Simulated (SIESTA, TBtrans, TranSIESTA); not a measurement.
## Green-function transport: 2 layers of CaO(001) between Ta(100) leads

Wanted: T(E) and the current-voltage curve of 2 layers of CaO(001) between Ta(100) leads. The current runs along the third cell vector; the first and last atoms are layers of the leads.

Calculated with SIESTA 5.4.2, TranSIESTA 5.4.2 and TBtrans 5.4.2; PBEsol, numerical atomic orbitals (DZP), PseudoDojo norm-conserving files converted to PSML; Green functions with half-infinite leads, in the first sound run; inputs show where later runs differ.

Most raw output is cut from this account.

### Step 1. The structure

The cell holds 16 atoms: 12 Ta, 2 O and 2 Ca. Cell: a = 3.320 Å, b = 3.320 Å, c = 25.100 Å, α = 90.0°, β = 90.0°, γ = 90.0°. Regions: left electrode layer, 4 atoms (4 Ta); scattering region, 8 atoms (4 Ta, 2 O and 2 Ca); right electrode layer, 4 atoms (4 Ta). The structure's axis is c.

Structure file:

```xyz
16
Lattice="3.3200 0.0000 0.0000 0.0000 3.3200 0.0000 0.0000 0.0000 25.1000" Properties=species:S:1:pos:R:3 pbc="T T T"
Ta    0.0000    0.0000    0.8300
Ta    1.6600    1.6600    2.4900
Ta    0.0000    0.0000    4.1500
Ta    1.6600    1.6600    5.8100
Ta    0.0000    0.0000    7.4700
Ta    1.6600    1.6600    9.1300
O     1.6600    1.6600   11.3300
Ca    0.0000    0.0000   11.3300
O     0.0000    0.0000   13.7700
Ca    1.6600    1.6600   13.7700
Ta    0.0000    0.0000   15.9700
Ta    1.6600    1.6600   17.6300
Ta    0.0000    0.0000   19.2900
Ta    1.6600    1.6600   20.9500
Ta    0.0000    0.0000   22.6100
Ta    1.6600    1.6600   24.2700
```

### Step 2. Bulk run of the lead

First the electrode alone: a periodic run of one principal layer, saved for the self-energies. Its Fermi level is the reference for all that follows.

File ELEC.fdf:

```
SystemLabel ELEC
NumberOfAtoms 4
NumberOfSpecies 3
%block ChemicalSpeciesLabel
  1 73 Ta
  2 8 O
  3 20 Ca
%endblock ChemicalSpeciesLabel
LatticeConstant 1.0 Ang
%block LatticeVectors
  3.320000 0.000000 0.000000
  0.000000 3.320000 0.000000
  0.000000 0.000000 6.640000
%endblock LatticeVectors
AtomicCoordinatesFormat Ang
%block AtomicCoordinatesAndAtomicSpecies
  0.000000 0.000000 0.830000 1
  1.660000 1.660000 2.490000 1
  0.000000 0.000000 4.150000 1
  1.660000 1.660000 5.810000 1
%endblock AtomicCoordinatesAndAtomicSpecies
XC.Functional GGA
XC.Authors PBEsol
PAO.BasisSize DZP
PAO.EnergyShift 0.01 Ry
PAO.SplitNorm 0.15
Mesh.Cutoff 300 Ry
ElectronicTemperature 300 K
Spin non-polarized
MaxSCFIterations 200
SCF.MustConverge true
SCF.DM.Tolerance 0.0001
SCF.H.Tolerance 0.001 eV
SCF.Mixer.Method Pulay
SCF.Mixer.Weight 0.05
SCF.Mixer.History 10
WriteMullikenPop 1
%block kgrid.MonkhorstPack
  8 0 0 0.0
  0 8 0 0.0
  0 0 14 0.0
%endblock kgrid.MonkhorstPack
Diag.ParallelOverK true
TS.HS.Save true
TS.DE.Save true
```

Command:

```bash
$ OMP_NUM_THREADS=1 mpirun -n 4 siesta ELEC.fdf > main.lead.out
```

It took 32 s on 4 MPI ranks of Intel Xeon Platinum 8259CL at 2.50GHz (Skylake/Cascade Lake), shared host; peak memory 0.79 GiB.

Numbers from this step:

```
free energy                                    : -7080.7657 eV
Fermi energy                                   : -3.660 eV
orbitals                                       : 76
largest coupling past the next principal layer : 0 eV
```

SIESTA lists orbital radii in bohr. The longest on the lead's atoms, 6.74 bohr, is 3.56 Å, so two such orbitals overlap up to 7.13 Å; the nearest atoms of layers two apart are 8.63 Å apart. The projectors of the pseudopotentials let the Hamiltonian reach a little farther than the overlap.

A principal layer may touch only the next one. The stored Hamiltonian has no element past the next layer.

### Step 3. The junction at zero bias

This step: PBEsol, numerical atomic orbitals (DZP), PseudoDojo norm-conserving files converted to PSML; open system by non-equilibrium Green functions (TranSIESTA 5.4.2).

The scattering region is made self-consistent with the leads attached; the density comes from a contour in the complex plane, and the charge is free to flow in or out.

File DEV.fdf:

```
SystemLabel DEV
NumberOfAtoms 16
NumberOfSpecies 3
%block ChemicalSpeciesLabel
  1 73 Ta
  2 8 O
  3 20 Ca
%endblock ChemicalSpeciesLabel
LatticeConstant 1.0 Ang
%block LatticeVectors
  3.320000 0.000000 0.000000
  0.000000 3.320000 0.000000
  0.000000 0.000000 25.100000
%endblock LatticeVectors
AtomicCoordinatesFormat Ang
%block AtomicCoordinatesAndAtomicSpecies
  0.000000 0.000000 0.830000 1
  1.660000 1.660000 2.490000 1
  0.000000 0.000000 4.150000 1
  1.660000 1.660000 5.810000 1
  0.000000 0.000000 7.470000 1
  1.660000 1.660000 9.130000 1
  1.660000 1.660000 11.330000 2
  0.000000 0.000000 11.330000 3
  0.000000 0.000000 13.770000 2
  1.660000 1.660000 13.770000 3
  0.000000 0.000000 15.970000 1
  1.660000 1.660000 17.630000 1
  0.000000 0.000000 19.290000 1
  1.660000 1.660000 20.950000 1
  0.000000 0.000000 22.610000 1
  1.660000 1.660000 24.270000 1
%endblock AtomicCoordinatesAndAtomicSpecies
XC.Functional GGA
XC.Authors PBEsol
PAO.BasisSize DZP
PAO.EnergyShift 0.01 Ry
PAO.SplitNorm 0.15
Mesh.Cutoff 300 Ry
ElectronicTemperature 300 K
Spin non-polarized
MaxSCFIterations 200
SCF.MustConverge true
SCF.DM.Tolerance 0.002
SCF.H.Tolerance 0.03 eV
TS.SCF.DM.Tolerance 0.0001
TS.SCF.H.Tolerance 2.205e-04 Ry
SCF.Mixer.Method Pulay
SCF.Mixer.Weight 0.05
SCF.Mixer.History 10
WriteMullikenPop 1
%block kgrid.MonkhorstPack
  8 0 0 0.0
  0 8 0 0.0
  0 0 2 0.0
%endblock kgrid.MonkhorstPack
%block TS.Elecs
  Left
  Right
%endblock TS.Elecs
%block TS.Elec.Left
  HS ELEC.TSHS
  DM-init bulk
  chemical-potential Left
  semi-inf-direction -A3
  electrode-position 1
  bulk true
  Eta 0.0001 eV
  Out-of-core true
  tbt.Out-of-core false
%endblock TS.Elec.Left
%block TS.Elec.Right
  HS ELEC.TSHS
  DM-init bulk
  chemical-potential Right
  semi-inf-direction +A3
  electrode-position end -1
  bulk true
  Eta 0.0001 eV
  Out-of-core true
  tbt.Out-of-core false
%endblock TS.Elec.Right
%block TS.ChemPots
  Left
  Right
%endblock TS.ChemPots
%block TS.ChemPot.Left
  mu V/2
  contour.eq
    begin
      C-Left
      T-Left
    end
%endblock TS.ChemPot.Left
%block TS.Contour.C-Left
  part circle
  from -90.0 eV + V/2 to -10 kT + V/2
  points 40
  method g-legendre
%endblock TS.Contour.C-Left
%block TS.Contour.T-Left
  part tail
  from prev to inf
  points 10
  method g-fermi
%endblock TS.Contour.T-Left
%block TS.ChemPot.Right
  mu -V/2
  contour.eq
    begin
      C-Right
      T-Right
    end
%endblock TS.ChemPot.Right
%block TS.Contour.C-Right
  part circle
  from -90.0 eV - V/2 to -10 kT - V/2
  points 40
  method g-legendre
%endblock TS.Contour.C-Right
%block TS.Contour.T-Right
  part tail
  from prev to inf
  points 10
  method g-fermi
%endblock TS.Contour.T-Right
TS.Elecs.Neglect.Principal true
TS.Contours.Eq.Pole 2.5 eV
%block TS.Contours.nEq
  neq
%endblock TS.Contours.nEq
%block TS.Contour.nEq.neq
  part line
  from -|V|/2 - 5 kT to |V|/2 + 5 kT
  delta 0.02 eV
  method mid-rule
%endblock TS.Contour.nEq.neq
Diag.ParallelOverK true
SaveElectrostaticPotential true
DM.UseSaveDM true
SolutionMethod transiesta
TS.Voltage 0 eV
TS.SCF.dQ.Converge false
TS.Contours.nEq.Eta 0.005 eV
```

Command:

```bash
$ OMP_NUM_THREADS=1 mpirun -n 4 siesta DEV.fdf > main.scf0.out
```

Run time: 7.6 min. Hardware: 4 MPI ranks; peak memory 1.1 GiB.

Numbers from this step:

| Item | Value |
| --- | --- |
| orbitals | 272 |
| excess charge of the open region | 0.00283 e |

The open region is not held to a fixed charge; it ends 0.0028 electron over neutrality, which is small. The largest force on an atom between the electrode layers and over 3 Å from them is 2.5 eV/Å, so this geometry lies well off its minimum at this level.

### Step 4. Transmission at zero bias

This step: PBEsol, numerical atomic orbitals (DZP), PseudoDojo norm-conserving files converted to PSML; open system by non-equilibrium Green functions (TBtrans 5.4.2).

With the Hamiltonian fixed, the transmission follows on an energy grid along the real axis; no further self-consistency is needed.

File TBT.fdf:

```
TS.Voltage 0 eV
%block TBT.k
  16 0 0 0.0
  0 16 0 0.0
  0 0 1 0.0
%endblock TBT.k
%block TBT.Contour.line
  from -1.02 eV to 1.02 eV
  delta 0.04 eV
  method mid-rule
%endblock TBT.Contour.line
TBT.T.Bulk true
TBT.DOS.Gf true
TBT.T.Eig 0
TBT.Elecs.Eta 0.0001 eV
%include DEV.fdf
```

Command:

```bash
$ OMP_NUM_THREADS=1 mpirun -n 4 tbtrans TBT.fdf > main.tbt0.out
```

The job ended after 87 s (4 MPI ranks; peak memory 0.22 GiB).

This step gave:

```
transmission at the Fermi level : 0.05060
open channels of the lead       : 2.619
conductance                     : 0.06079 G₀
conductance per area            : 4.27e13 S/m²
```

One spin. Transmission against energy, zero at the Fermi level:

```tsv
energy (eV)	transmission
-1.000	0.0173
-0.920	0.0135
-0.800	0.0134
-0.720	0.0144
-0.600	0.0176
-0.520	0.0233
-0.440	0.0257
-0.320	0.0240
-0.240	0.0216
-0.160	0.0225
-0.040	0.0314
0.000	0.0506
0.040	0.108
0.080	0.111
0.160	0.0813
0.240	0.145
0.280	0.169
0.320	0.109
0.440	0.0685
0.520	0.0655
0.600	0.0682
0.720	0.0284
0.800	0.0179
0.920	0.0559
1.000	0.0575
```

At the mean Fermi level; k in fractions of b1, b2. Transmission by k, the first 40 of 130 rows:

```tsv
k1	k2	weight	t
-0.4375	0	0.007812	1.96e-4
-0.375	0	0.007812	0.01566
-0.3125	0	0.007812	0.07109
-0.25	0	0.007812	0.039
-0.1875	0	0.007812	0.002157
-0.125	0	0.007812	0.01066
-0.0625	0	0.007812	4.47e-7
0	0	0.003906	7.55e-8
0.5	0	0.003906	3.46e-4
-0.4375	0.0625	0.007812	0.004141
-0.375	0.0625	0.007812	0.02086
-0.3125	0.0625	0.007812	0.0413
-0.25	0.0625	0.007812	0.02328
-0.1875	0.0625	0.007812	0.002686
-0.125	0.0625	0.007812	0.01197
-0.0625	0.0625	0.007812	1.31e-5
0	0.0625	0.007812	4.47e-7
0.0625	0.0625	0.007812	1.31e-5
0.125	0.0625	0.007812	0.01197
0.1875	0.0625	0.007812	0.002686
0.25	0.0625	0.007812	0.02328
0.3125	0.0625	0.007812	0.0413
0.375	0.0625	0.007812	0.02086
0.4375	0.0625	0.007812	0.004141
0.5	0.0625	0.007812	0.003921
-0.4375	0.125	0.007812	0.01424
-0.375	0.125	0.007812	0.01334
-0.3125	0.125	0.007812	0.02932
-0.25	0.125	0.007812	0.0078
-0.1875	0.125	0.007812	0.0129
-0.125	0.125	0.007812	0.04899
-0.0625	0.125	0.007812	0.01197
0	0.125	0.007812	0.01066
0.0625	0.125	0.007812	0.01197
0.125	0.125	0.007812	0.04899
0.1875	0.125	0.007812	0.0129
0.25	0.125	0.007812	0.0078
0.3125	0.125	0.007812	0.02932
0.375	0.125	0.007812	0.01334
0.4375	0.125	0.007812	0.01424
```

Mulliken DOS an atom, one spin over height of the atomic layer and energy from the Fermi level.

Values in states/eV, 22 rows by 6 columns, each cell a mean:
```
0.11 0.34 0.02 0.02 0.34 0.11
0.15 0.43 0.03 0.03 0.43 0.15
0.18 0.45 0.02 0.02 0.45 0.18
0.20 0.48 0.02 0.02 0.48 0.20
0.40 1.01 0.03 0.03 1.01 0.40
0.43 1.06 0.03 0.03 1.06 0.43
0.42 0.99 0.03 0.03 0.99 0.42
0.43 1.16 0.04 0.04 1.16 0.43
0.46 1.32 0.04 0.04 1.32 0.46
0.40 1.15 0.04 0.04 1.15 0.40
0.46 1.31 0.04 0.04 1.31 0.46
0.43 0.89 0.03 0.03 0.89 0.43
0.47 0.65 0.03 0.03 0.65 0.47
0.54 0.66 0.03 0.03 0.66 0.54
0.59 0.68 0.03 0.03 0.68 0.59
0.61 0.66 0.03 0.03 0.66 0.61
0.50 0.58 0.03 0.03 0.58 0.50
0.47 0.51 0.02 0.02 0.51 0.47
0.49 0.51 0.02 0.02 0.51 0.49
0.52 0.52 0.02 0.02 0.52 0.52
0.50 0.53 0.03 0.03 0.53 0.50
0.55 0.59 0.03 0.03 0.59 0.55
```
Columns: height of the atomic layer (Å) from 7.47 to 17.6 (not evenly spaced); rows upwards: energy from the Fermi level (eV) from -1 to 1.

One spin. Table of open channels of the lead by energy, zero at the Fermi level:

energy (eV), open channels of the lead and a bar from the least value:
```
   -1.000       2.18 #################
   -0.960       2.23 #################
   -0.880       2.10 ################
   -0.840       2.18 #################
   -0.800       2.18 #################
   -0.720       2.15 ################
   -0.680       2.37 ###################
   -0.640       2.24 ##################
   -0.560       2.32 ###################
   -0.520       2.45 ####################
   -0.440       2.63 #######################
   -0.400       2.73 ########################
   -0.360       2.85 ##########################
   -0.280       3.20 ##############################
   -0.240       3.01 ############################
   -0.200       2.90 ##########################
   -0.120       2.76 ########################
   -0.080       2.70 #######################
   -0.040       2.57 ######################
    0.000       2.62 ######################
    0.040       2.59 ######################
    0.080       2.46 ####################
    0.120       2.32 ###################
    0.200       2.01 ###############
    0.240       2.00 ##############
    0.280       1.96 ##############
    0.360       1.95 ##############
    0.400       1.93 ##############
    0.440       1.78 ###########
    0.520       1.62 #########
    0.560       1.50 ########
    0.640       1.31 #####
    0.680       1.20 ####
    0.720       1.07 ##
    0.800       0.96 #
    0.840       0.96 #
    0.880       0.99 #
    0.960       0.93 
    1.000       0.90
```

One spin; device region. The density of states, device by energy, zero at the Fermi level; read off at these points:

energy (eV), density of states, device (states/eV) and a bar from the least value:
```
   -1.000       2.67 ################
   -0.920       2.15 ###########
   -0.800       2.11 ###########
   -0.720       2.08 ##########
   -0.600       2.08 ##########
   -0.520       2.45 ##############
   -0.440       2.62 ###############
   -0.320       2.73 ################
   -0.240       2.50 ##############
   -0.160       2.38 #############
   -0.040       3.01 ###################
    0.000       2.97 ###################
    0.040       4.16 #############################
    0.160       2.97 ##################
    0.200       4.11 #############################
    0.240       3.19 ####################
    0.280       4.18 ##############################
    0.320       3.32 ######################
    0.440       3.03 ###################
    0.520       3.36 ######################
    0.600       4.23 ##############################
    0.720       1.34 ####
    0.800       1.27 ###
    0.920       1.12 ##
    1.000       0.95
```

The conductance is 0.0608 G0. That is a thermal mean; T at the Fermi level itself gives 0.0506 G0. By hand: With G0 = 2e²/h = 77.48 µS, G = 0.0608 × 77.48 µS = 4.71 µS, a resistance of 212 kΩ a cell. Per area that is a resistance of 0.0234 Ω µm².

### Step 5. Self-consistent junction under bias

This step: PBEsol, numerical atomic orbitals (DZP), PseudoDojo norm-conserving files converted to PSML; open system by non-equilibrium Green functions (TranSIESTA 5.4.2).

The lower lead's level is set to +0.1 eV and the upper one's to -0.1 eV. The run starts from the density of the voltage before, since a large jump in bias often fails to converge.

DEV.fdf, as its differences from that of step 3:

```diff
@@ -41,3 +41,3 @@
 Spin non-polarized
-MaxSCFIterations 200
+MaxSCFIterations 120
 SCF.MustConverge true
@@ -46,6 +46,6 @@
 TS.SCF.DM.Tolerance 0.0001
-TS.SCF.H.Tolerance 2.205e-04 Ry
+TS.SCF.H.Tolerance 3.675e-04 Ry
 SCF.Mixer.Method Pulay
 SCF.Mixer.Weight 0.05
-SCF.Mixer.History 10
+SCF.Mixer.History 4
 WriteMullikenPop 1
@@ -141,3 +141,3 @@
 SolutionMethod transiesta
-TS.Voltage 0 eV
+TS.Voltage 0.2 eV
 TS.SCF.dQ.Converge false
```

Command:

```bash
$ OMP_NUM_THREADS=1 mpirun -n 4 siesta DEV.fdf > main.scf0.2.out
```

The job ended after 27 min (4 MPI ranks; peak memory 1 GiB).

The run stopped without converging, so none of its numbers is a property of the system.

Under bias the cycle did not settle; smaller steps in voltage or gentler mixing are the usual cure. The sweep ends here.

### Step 6. Summary of results

```json
{"conductance, first run": "0.0608 G₀"}
```

**Reading.** The zero-bias conductance is 0.0608 G0; for this first case no current-voltage curve was obtained, because fewer than two biased runs ended. The junction passes 2.3 % of what the lead's channels allow. The geometry stands as built, unrelaxed; at zero bias the first case bears forces up to 2.5 eV/Å on atoms away from the electrode layers. The transverse mesh and the energy step were not refined, so the conductance is not shown to be converged. TranSIESTA warns that the electrodes have fewer than the 20 k-points along the current that it recommends. The barrier is strained to the lead's lattice, with one termination and registry; semilocal functionals give it too small a gap. Spin-orbit coupling is left out. Of the session's 12 records, 8 are not shown: repeated electrode runs and relaxations, cycles of the same form as earlier ones, some side tests of settings, or summaries that rest on unsound runs.

[Logs are printed without paths, hosts, clocks, repeated set-up lines and the standing remarks that a program may print on its own settings, such as how far it seeks lower states.]

[Hosts, paths, dates, database ids (printed as entryN), source tags and the programs' standing remarks are cut or masked in the printed files.]
